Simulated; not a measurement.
## Gaps and decay in InP/GaAs stacks

Wanted: band edges and complex bands along the stacking of InP/GaAs. The crystals are InP zinc blende(001) and GaAs zinc blende(001), on a common net of side 4.14 Å (-1.8 % and +1.8 % against typed lattice constants near PBE's). Layer spacings come from each crystal relaxed along the normal on that net, and the joins take bond lengths estimated from both crystals. The stacks are then relaxed. The first steps treat the bulk crystals alone. r2SCAN has lattice constants of its own, so the true strain differs.

Calculated with an electronic-structure code; r2SCAN DFT, plane waves, PAW files, in the first sound run; inputs show where later runs differ.

## 1. Set-up

It takes space group I-4m2 (No. 119, tetragonal). The conventional cell has a = 4.140 Å, b = 4.140 Å, c = 6.034 Å, α = 90.00°, β = 90.00°, γ = 90.00°. In has 4 P at 2.56 Å nearest. Nearest to P lie 4 In at 2.56 Å. Farther neighbours are not listed.

Structure file:

```cif
data_structure
_symmetry_space_group_name_H-M 'I-4m2'
_symmetry_Int_Tables_number 119
_cell_length_a 4.1400
_cell_length_b 4.1400
_cell_length_c 6.0336
_cell_angle_alpha 90.000
_cell_angle_beta 90.000
_cell_angle_gamma 90.000
_cell_volume 103.41
loop_
_atom_site_label
_atom_site_type_symbol
_atom_site_symmetry_multiplicity
_atom_site_Wyckoff_symbol
_atom_site_fract_x
_atom_site_fract_y
_atom_site_fract_z
_atom_site_occupancy
In1 In 2 a 0.00000 0.00000 0.00000 1
P1 P 2 d 0.50000 0.00000 0.25000 1
```

## 2. Relaxing along the normal, strain -0.0176, crystal InP zinc blende(001)

The crystal is held to the common net and relaxed along the normal.

Contents of input.yaml:

```yaml
crystal:
  lattice:
    - [4.14, 0.0, 0.0]
    - [0.0, 4.14, 0.0]
    - [0.0, 0.0, 6.0336090962]
  atoms:
    - { symbol: In, position: [0.0, 0.0, 0.0] }
    - { symbol: P, position: [0.5, 0.0, 0.25] }
    - { symbol: In, position: [0.5, 0.5, 0.5] }
    - { symbol: P, position: [0.0, 0.5, 0.75] }
kpoints:
  mp_grid: { grid: [6, 6, 4] }
scf:
  occupations: { method: fixed }
  max_iter: 120
hamiltonian:
  xc: r2scan
output: {}
relax:
  f_tol: 0.01
  max_steps: 40
  cell: { fix: [a, b, angles] }
```

Run with:

```sh
dft run input.yaml --threads 4 --pin off --max-ram 10240MiB --backend cpu --events-out ev --progress --plain --runs-dir out
```

Numbers of over 12 decimals in the logs are rounded to 6 here.

The log of the run:

```text
Engine: dft, aarch64-unknown-linux-gnu
Pseudopotentials: kind: paw
Pseudopotential: In, paw, valence charge 13, recommended cutoff 500 eV (meta_gga), In.paw
Pseudopotential: P, paw, valence charge 5, recommended cutoff 500 eV (meta_gga), P.paw
Functional definition: r2SCAN
  parameter k0 = 0.174
  parameter k1 = 0.065
  parameter a1 = 4.9479
  exchange = r2scan_x(k0 = k0, k1 = k1, a1 = a1)
  correlation = r2scan_c
Crystal: 4 atoms, lattice volume = 103.414 Å³
Basis set: ecut = 500 eV, 2631 PW (Γ), exchange–correlation on 128×128×180 points (64 copies of the dense FFT grid, shifted against one another)
Bands: 22, of which v1, the nominal top of the filled ones, is band 18 counted from 1 (17 counted from 0)
Symmetry: 16 space group operations
Space group: I-4m2 (ITA 119), of the structure as read, at distance tolerance 4.7e-5 Å
k-points: 30 of 144 (time reversal used)
Non-local potential: In, projectors of the file, l = 0: 2, l = 1: 2, l = 2: 2, l = 3: 2
Non-local potential: P, projectors of the file, l = 0: 2, l = 1: 2, l = 2: 2
PAW form: soft (Blöchl's): semilocal exchange-correlation on the pseudo side does not see the compensation charge
PAW frozen core: In, regenerated for the run's functional (the file was generated under x = pbe(κ = 0.804, μ = 0.219515), c = pbe(β = 0.066725))
PAW frozen core: P, regenerated for the run's functional (the file was generated under x = pbe(κ = 0.804, μ = 0.219515), c = pbe(β = 0.066725))
PAW one-centre angular grid: In, 590 points (default); XC on 289 of its mesh's 2783 points in the sphere
PAW one-centre angular grid: P, 302 points (default); XC on 160 Gauss nodes
Initial density: superposition of atomic densities (neutral atoms: chi_scale 0, normalization atom), corrected by the library's trained network
Initial wavefunctions: pseudopotential atomic-orbital guess
Functional: x = r2scan, c = r2scan; τ floored in thin density (d = 2e-4 eV/Å³)
SCF iter   1: F=—  HF=-12743.447983 eV  |F-HF|=—  |Δ(HF+E_count)|=         —  Δρ=6.69e-3  dr2=3.59e-2  dr2_τ=2.04e-2  ethr=1.77e-3  ⟨swp⟩=5.1  Hψ=2982  notcnv=0  defer=56
preconditioner: auto → Resta (q_TF=auto, 2.288 Å⁻¹)  ε∞=3.5  [insulator: Δε(μ)=0.893 eV  Ē_g=13.962 eV  n_scr=20 (ndim 8)  ℏωp=21.9 eV  f_vac=0.025  ε∞_Penn≈3.5]
SCF iter   2: F=—  HF=-12743.460683 eV  |F-HF|=—  |Δ(HF+E_count)|=   1.27e-2  Δρ=2.47e-3  dr2=4.07e-3  dr2_τ=2.07e-4  ethr=9.96e-5  ⟨swp⟩=2.9  Hψ=1545  notcnv=0  defer=60
SCF iter   3: F=—  HF=-12743.461003 eV  |F-HF|=—  |Δ(HF+E_count)|=   3.20e-4  Δρ=9.08e-4  dr2=6.99e-4  dr2_τ=1.55e-5  ethr=1.13e-5  ⟨swp⟩=2.6  Hψ=1043  notcnv=0  defer=60
SCF iter   4: F=—  HF=-12743.461159 eV  |F-HF|=—  |Δ(HF+E_count)|=   1.56e-4  Δρ=1.12e-4  dr2=1.84e-5  dr2_τ=4.84e-7  ethr=1.94e-6  ⟨swp⟩=2.7  Hψ=1039  notcnv=0  defer=60
SCF iter   5: F=—  HF=-12743.461163 eV  |F-HF|=—  |Δ(HF+E_count)|=   4.36e-6  Δρ=2.78e-5  dr2=7.10e-7  dr2_τ=2.04e-8  ethr=5.10e-8  ⟨swp⟩=2.0  Hψ=1189  notcnv=0  defer=57
SCF iter   6: F=-12743.461163 eV  HF=-12743.461163 eV  |F-HF|=7.73e-10  |Δ(HF+E_count)|=   1.31e-7  Δρ=4.88e-6  dr2=3.56e-8  dr2_τ=2.20e-9  ethr=2.78e-10  ⟨swp⟩=5.5  Hψ=2633  notcnv=0
SCF 1 converged in 6 iterations: F = -12743.461163 eV  dr2 = 3.56e-8
  greatest PAW one-centre occupation: 0.981 electrons in one spin orbital (limit 2), on the In atom at site 2 (counted from 0), in its partial waves of l = 2
relax step   1: F+E_penalty+E_count = -12743.46116317 eV  Δ(F+E_penalty+E_count) = +0.000e0 eV  max|allowed force component| = 4.163e-17 eV/Å  Δτ_max = 0.0000 Å  P = -0.265 GPa  Ω = 103.414 Å³  fix = [a, b, alpha, beta, gamma]  reactions: a +0.234, b +0.234 GPa  (6 SCF iters, dr2 threshold 1.00e-7 eV, accepted)
Crystal: 4 atoms, lattice volume = 101.881 Å³
Basis set: ecut = 500 eV, 2565 PW (Γ), exchange–correlation on 128×128×180 points (64 copies of the dense FFT grid, shifted against one another)
Initial density: handed on by an earlier stage of this run
Initial wavefunctions: those handed on with the density
iter 1 solved again at ethr=1.73e-6 eV; its pass at ethr=3.10e-3 eV (dr2=6.22e-4 eV) is discarded
SCF iter   1: F=—  HF=-12743.455751 eV  |F-HF|=—  |Δ(HF+E_count)|=         —  Δρ=6.77e-4  dr2=6.20e-4  dr2_τ=3.67e-3  ethr=1.73e-6  ⟨swp⟩=3.0  Hψ=3885  notcnv=0  defer=30
automatic band count: iteration 1 solves 21 bands in place of 22: the levels show a gap, and the empty bands left out lie too high to hold charge; the band table lists the bands solved (type scf.n_extra_bands for more)
preconditioner: auto → Resta (q_TF=auto, 2.294 Å⁻¹)  ε∞=3.6  [insulator: Δε(μ)=1.046 eV  Ē_g=13.651 eV  n_scr=20 (ndim 8)  ℏωp=22.1 eV  f_vac=0.012  ε∞_Penn≈3.6]
SCF iter   2: F=—  HF=-12743.466012 eV  |F-HF|=—  |Δ(HF+E_count)|=   1.03e-2  Δρ=6.15e-4  dr2=5.86e-4  dr2_τ=4.40e-6  ethr=1.72e-6  ⟨swp⟩=3.0  Hψ=1322  notcnv=0  defer=30
SCF iter   3: F=—  HF=-12743.466001 eV  |F-HF|=—  |Δ(HF+E_count)|=   1.14e-5  Δρ=2.67e-4  dr2=9.37e-5  dr2_τ=1.90e-6  ethr=1.63e-6  ⟨swp⟩=2.0  Hψ=805  notcnv=0  defer=30
SCF iter   4: F=—  HF=-12743.466031 eV  |F-HF|=—  |Δ(HF+E_count)|=   3.05e-5  Δρ=7.48e-5  dr2=5.26e-6  dr2_τ=8.99e-8  ethr=2.60e-7  ⟨swp⟩=2.7  Hψ=1194  notcnv=0  defer=29
SCF iter   5: F=—  HF=-12743.466033 eV  |F-HF|=—  |Δ(HF+E_count)|=   1.90e-6  Δρ=4.24e-5  dr2=3.10e-6  dr2_τ=3.29e-8  ethr=1.46e-8  ⟨swp⟩=2.6  Hψ=1195  notcnv=0  defer=29
SCF iter   6: F=—  HF=-12743.466033 eV  |F-HF|=—  |Δ(HF+E_count)|=   2.66e-7  Δρ=2.89e-5  dr2=1.12e-6  dr2_τ=1.10e-8  ethr=8.60e-9  ⟨swp⟩=2.1  Hψ=874  notcnv=0  defer=29
SCF iter   7: F=-12743.466033 eV  HF=-12743.466033 eV  |F-HF|=8.96e-8  |Δ(HF+E_count)|=   4.26e-8  Δρ=1.41e-5  dr2=2.86e-7  dr2_τ=2.61e-9  ethr=1.11e-9  ⟨swp⟩=3.1  Hψ=2353  notcnv=0
SCF 2 converged in 7 iterations: F = -12743.466033 eV  dr2 = 2.86e-7
relax step   2: F+E_penalty+E_count = -12743.46603265 eV  Δ(F+E_penalty+E_count) = -4.869e-3 eV  max|allowed force component| = 5.204e-17 eV/Å  Δτ_max = 0.0000 Å  P = +0.791 GPa  Ω = 101.881 Å³  energy of the carried Pulay correction = +1.427e-4 eV  fix = [a, b, alpha, beta, gamma]  reactions: a +1.045, b +1.045 GPa  (7 SCF iters, dr2 threshold 4.00e-7 eV, accepted)
Crystal: 4 atoms, lattice volume = 102.162 Å³
Basis set: ecut = 500 eV, 2581 PW (Γ), exchange–correlation on 128×128×180 points (64 copies of the dense FFT grid, shifted against one another)
iter 1 solved again at ethr=7.87e-8 eV; its pass at ethr=3.10e-3 eV (dr2=2.83e-5 eV) is discarded
SCF iter   1: F=—  HF=-12743.465892 eV  |F-HF|=—  |Δ(HF+E_count)|=         —  Δρ=1.28e-4  dr2=2.29e-5  dr2_τ=1.27e-4  ethr=7.87e-8  ⟨swp⟩=3.1  Hψ=3452  notcnv=0  defer=30
automatic band count: iteration 1 solves 21 bands in place of 22: the levels show a gap, and the empty bands left out lie too high to hold charge; the band table lists the bands solved (type scf.n_extra_bands for more)
preconditioner: auto → Resta (q_TF=auto, 2.293 Å⁻¹)  ε∞=3.6  [insulator: Δε(μ)=1.051 eV  Ē_g=13.640 eV  n_scr=20 (ndim 8)  ℏωp=22.0 eV  f_vac=0.015  ε∞_Penn≈3.6]
SCF iter   2: F=—  HF=-12743.466253 eV  |F-HF|=—  |Δ(HF+E_count)|=   3.61e-4  Δρ=1.22e-4  dr2=2.27e-5  dr2_τ=1.52e-7  ethr=6.36e-8  ⟨swp⟩=2.1  Hψ=1223  notcnv=0  defer=30
SCF iter   3: F=—  HF=-12743.466252 eV  |F-HF|=—  |Δ(HF+E_count)|=   7.79e-7  Δρ=5.29e-5  dr2=3.63e-6  dr2_τ=7.37e-8  ethr=6.32e-8  ⟨swp⟩=2.0  Hψ=797  notcnv=0  defer=30
SCF iter   4: F=-12743.466253 eV  HF=-12743.466253 eV  |F-HF|=1.94e-8  |Δ(HF+E_count)|=   1.30e-6  Δρ=1.46e-5  dr2=1.87e-7  dr2_τ=3.55e-9  ethr=5.63e-10  ⟨swp⟩=3.9  Hψ=3014  notcnv=0
SCF 3 converged in 4 iterations: F = -12743.466253 eV  dr2 = 1.87e-7
relax step   3: F+E_penalty+E_count = -12743.46625324 eV  Δ(F+E_penalty+E_count) = -2.206e-4 eV  max|allowed force component| = 2.307e-16 eV/Å  Δτ_max = 0.0000 Å  P = +0.592 GPa  Ω = 102.162 Å³  energy of the carried Pulay correction = +1.163e-4 eV  fix = [a, b, alpha, beta, gamma]  reactions: a +0.889, b +0.889 GPa  (4 SCF iters, dr2 threshold 2.03e-7 eV, accepted)
Initial wavefunctions: pseudopotential atomic-orbital guess (no wavefunctions were taken with the density)
iter 1 solved again at ethr=1.71e-7 eV; its pass at ethr=3.10e-3 eV (dr2=6.17e-5 eV) is discarded
SCF iter   1: F=—  HF=-12743.466151 eV  |F-HF|=—  |Δ(HF+E_count)|=         —  Δρ=1.83e-5  dr2=2.20e-7  dr2_τ=8.85e-8  ethr=1.71e-7  ⟨swp⟩=3.8  Hψ=5016  notcnv=0  defer=60
preconditioner: auto → Resta (q_TF=auto, 2.293 Å⁻¹)  ε∞=3.5  [insulator: Δε(μ)=1.047 eV  Ē_g=13.929 eV  n_scr=20 (ndim 8)  ℏωp=22.0 eV  f_vac=0.015  ε∞_Penn≈3.5]
SCF iter   2: F=—  HF=-12743.466149 eV  |F-HF|=—  |Δ(HF+E_count)|=   1.86e-6  Δρ=8.59e-6  dr2=5.20e-8  dr2_τ=3.05e-9  ethr=6.12e-10  ⟨swp⟩=2.7  Hψ=1265  notcnv=0  defer=56
SCF iter   3: F=—  HF=-12743.466149 eV  |F-HF|=—  |Δ(HF+E_count)|=   4.30e-8  Δρ=1.92e-6  dr2=3.86e-9  dr2_τ=1.04e-10  ethr=1.44e-10  ⟨swp⟩=2.2  Hψ=970  notcnv=0  defer=56
SCF iter   4: F=—  HF=-12743.466149 eV  |F-HF|=—  |Δ(HF+E_count)|=   3.87e-9  Δρ=4.54e-7  dr2=1.49e-10  dr2_τ=1.19e-11  ethr=1.07e-11  ⟨swp⟩=3.0  Hψ=1399  notcnv=0  defer=56
SCF iter   5: F=-12743.466149 eV  HF=-12743.466149 eV  |F-HF|=7.28e-12  |Δ(HF+E_count)|=  4.73e-11  Δρ=4.70e-8  dr2=2.26e-12  dr2_τ=2.03e-13  ethr=1.00e-12  ⟨swp⟩=5.3  Hψ=2598  notcnv=0
SCF 4 converged in 5 iterations: F = -12743.466149 eV  dr2 = 2.26e-12
relax step   4: F+E_penalty+E_count = -12743.46614882 eV  Δ(F+E_penalty+E_count) = +1.044e-4 eV  max|allowed force component| = 1.952e-16 eV/Å  Δτ_max = 0.0000 Å  P = +0.591 GPa  Ω = 102.162 Å³  fix = [a, b, alpha, beta, gamma]  reactions: a +0.889, b +0.889 GPa  stress off target by 5.49e-3 GPa on what of the cell is left free  SCF on the basis re-selected at this cell (its energy is not comparable with the rows above)  (5 SCF iters)
basis re-selected at this cell: Δ(F+E_penalty+E_count) = +1.044e-4 eV, ΔP = -0.001 GPa vs the last step (what re-selecting the basis moved, of the pressure what is left beyond the Pulay correction that the steps carried, after the strain that the cell walked since its last selection, with what the two solves' SCF thresholds leave and, on support functions, any second-order correction that the steps lacked; it is no m [...]
SCF converged after 5 iterations
Free energy (F): -12743.466149 eV
Harris-Foulkes:  -12743.466149 eV  (|F-HF|=7.28e-12)
Internal energy: -12743.466149 eV  (E = F + TS)
E sigma→0 (E₀):  -12743.466149 eV
Fermi energy:    6.662449 eV
--- Per-component energies (eV) ---
  E_band       = -128.796451
  E_kinetic    = 625.910241
  E_local      = -2817.049879  (includes V_loc(G=0)·N_el)
  E_nonlocal   = 803.090116
  E_hartree    = 1112.924695
  E_xc         = -517.775725
  E_vxc        = -342.157978  (∫ρ·V_xc dr)
  E_paw        = -9522.793025  (= ΣΔE_a)
  E_vpaw       = -644.869083  (= ΣTr[D̂ρ^β])
  E_aug_tail   = 0.000017  (compensation charges beyond the density's cutoff)
  E_vtau       = 20.430770  (kinetic-family band-sum trace: ∫τ·v_τ [+ j·A + Jᵃ·Aᵃ] dr)
  E_ewald      = -2429.521995
  E_core_change = 1.749407  (= ΣΔE_core)
  E_smearing   = -0.000000  (= −TS)
  E_closure    = 0.000000  (closes the sum)
  Σ components = -12743.466149   (vs F -12743.466149, Δ=0.00e0)
--- Forces (eV/Å), atoms counted from 1 ---
  atom   1  In    -0.00000000    -0.00000000    -0.00000000
  atom   2  P      0.00000000     0.00000000     0.00000000
  atom   3  In    -0.00000000    -0.00000000     0.00000000
  atom   4  P      0.00000000     0.00000000    -0.00000000
  max |Σ_I F_I| component: 2.19e-16 eV/Å
--- Stress (GPa, compression-positive) ---
        0.888667       0.000000       0.000000
        0.000000       0.888667      -0.000000
        0.000000       0.000000      -0.005493
  P = ⅓ Tr σ = 0.5906 GPa (5.906 kbar)
--- Relaxed structure (3 steps of the walk, 3 accepted, 1 SCFs on fresh bases) ---
  F+E_penalty+E_count = -12743.46614882 eV   max|allowed force component| = 1.952e-16 eV/Å   (the final SCF, on the basis selected at the relaxed cell)
  cell:  # Å, volume = 102.1624 Å³
    - [4.14, 0.0, 0]
    - [0.0, 4.14, 0.0]
    - [0, 0.0, 5.960607]
  atoms:
    - { symbol: In, position: [0, 0, 0] }
    - { symbol: P, position: [0.5, 0, 0.25] }
    - { symbol: In, position: [0.5, 0.5, 0.5] }
    - { symbol: P, position: [0, 0.5, 0.75] }
```

It took 13 s on 4 threads of Arm Neoverse V1, shared host; peak memory 0.54 GiB.

Step by step:

```tsv
step	energy less that of the first step (eV)	largest force component (eV/Å)	pressure (GPa)	volume (Å³)
1	0.0000	0.0000	-0.27	103.41
2	-0.0049	0.0000	0.79	101.88
3	-0.0051	0.0000	0.59	102.16
4*	-0.0050	0.0000	0.59	102.16
```

Relaxation steps marked * repeat the geometry before them on a plane-wave basis chosen anew for their cell, so energy and pressure can jump there.

Forces are held to the 16 operations that the run works with; a distortion that breaks them can't arise in this run.

```tsv
conventional cell, symmetrised	before	after	change
a (Å)	4.140	4.140	+0.0 %
b (Å)	4.140	4.140	+0.0 %
c (Å)	6.034	5.961	-1.2 %
volume (Å³/atom)	25.85	25.54	-1.2 %
```

Final coordinates:

```xyz
4
Lattice="4.1400 0.0000 0.0000 0.0000 4.1400 0.0000 0.0000 0.0000 5.9606" Properties=species:S:1:pos:R:3 pbc="T T T"
In    0.0000    0.0000    0.0000
P     2.0700    0.0000    1.4902
In    2.0700    2.0700    2.9803
P     0.0000    2.0700    4.4705
```

Numbers from this step:

| Property | Result |
| --- | --- |
| free energy | -12743.4661 eV |
| Fermi energy | 6.662 eV |
| pressure | 0.5906 GPa |

## 3. Band edges, strain -0.0176, crystal InP zinc blende(001)

The band edges of this cell are searched, off the mesh as well.

Changes to input.yaml since step 2:

```diff
@@ -4,3 +4,3 @@
     - [0.0, 4.14, 0.0]
-    - [0.0, 0.0, 6.0336090962]
+    - [0.0, 0.0, 5.9606070544]
   atoms:
@@ -12,2 +12,3 @@
   mp_grid: { grid: [6, 6, 4] }
+  band_path: { path: [VBM, CBM], npoints: 24 }
 scf:
@@ -17,6 +18,7 @@
   xc: r2scan
-output: {}
-relax:
-  f_tol: 0.01
-  max_steps: 40
-  cell: { fix: [a, b, angles] }
+output:
+  eigenvalues: true
+checkpoint:
+  write: InP.run
+  compress: false
+  write_wavefunctions: false
```

The log of the run:

```text
[...]
Crystal: 4 atoms, lattice volume = 102.162 Å³
Basis set: ecut = 500 eV, 2581 PW (Γ), exchange–correlation on 128×128×180 points (64 copies of the dense FFT grid, shifted against one another)
Bands: 22, of which v1, the nominal top of the filled ones, is band 18 counted from 1 (17 counted from 0)
Symmetry: 16 space group operations
[...]
k-points: 30 of 144 (time reversal used)
[...]
SCF iter   1: F=—  HF=-12743.451901 eV  |F-HF|=—  |Δ(HF+E_count)|=         —  Δρ=6.69e-3  dr2=3.57e-2  dr2_τ=2.14e-2  ethr=1.77e-3  ⟨swp⟩=5.0  Hψ=2988  notcnv=0  defer=58
[...]
SCF iter   6: F=-12743.466149 eV  HF=-12743.466149 eV  |F-HF|=4.19e-9  |Δ(HF+E_count)|=   5.56e-8  Δρ=3.64e-6  dr2=1.87e-8  dr2_τ=8.12e-10  ethr=2.78e-10  ⟨swp⟩=8.2  Hψ=3259  notcnv=0
SCF 1 converged in 6 iterations: F = -12743.466149 eV  dr2 = 1.87e-8
[...]
NSCF: frozen V_eff on 40 k-points
[...]
SCF converged after 6 iterations
Free energy (F): -12743.466149 eV
[...]
Internal energy: -12743.466149 eV  (E = F + TS)
E sigma→0 (E₀):  -12743.466149 eV
Fermi energy:    6.662491 eV
[...]
--- Band table (eV; the first three rows and the last of 30) ---
  k-point 0: bands = [... 14 lower, 4.3428, 6.5720, 6.6625, 6.6625, 7.7093, 8.7313, 9.2822, 11.0494]
  k-point 1: bands = [... 14 lower, 4.5849, 5.0946, 6.1520, 6.1520, 8.9000, 9.1072, 9.6201, 10.4537]
  k-point 2: bands = [... 14 lower, 5.2580, 5.2580, 5.2580, 5.2580, 9.4902, 9.4902, 10.0857, 10.0857]
  k-point 29: bands = [... 14 lower, 3.6335, 3.6335, 3.6981, 3.6981, 11.1261, 11.1261, 11.2574, 11.2574]
```

Run time: 12 s. Hardware: 4 threads; peak memory 0.51 GiB.

The column dr2 measures how far the density is from self-consistency, as an energy; F and HF (Harris–Foulkes) agree once it is small.

Numbers from this step:

- gap on the k-mesh: 1.047 eV
- gap on path: 1.047 eV, by band count; negative where bands overlap
- edge places on path: 0, 0 1/A along the path

Levels at VBM (eV): -5.92, -2.32, -2.32, -0.09, 0.00, 0.00, 1.05, 2.07, 2.62, 4.39.

The searched edges give 1.05 eV, as on the mesh.

(Continued in part 2 of 4.)

[Logs are printed without paths, hosts, clocks, repeated set-up lines and the standing remarks that a program may print on its own settings, such as how far it seeks lower states.]

[Hosts, paths, dates, database ids (printed as entryN), source tags and the programs' standing remarks are cut or masked in the printed files.]
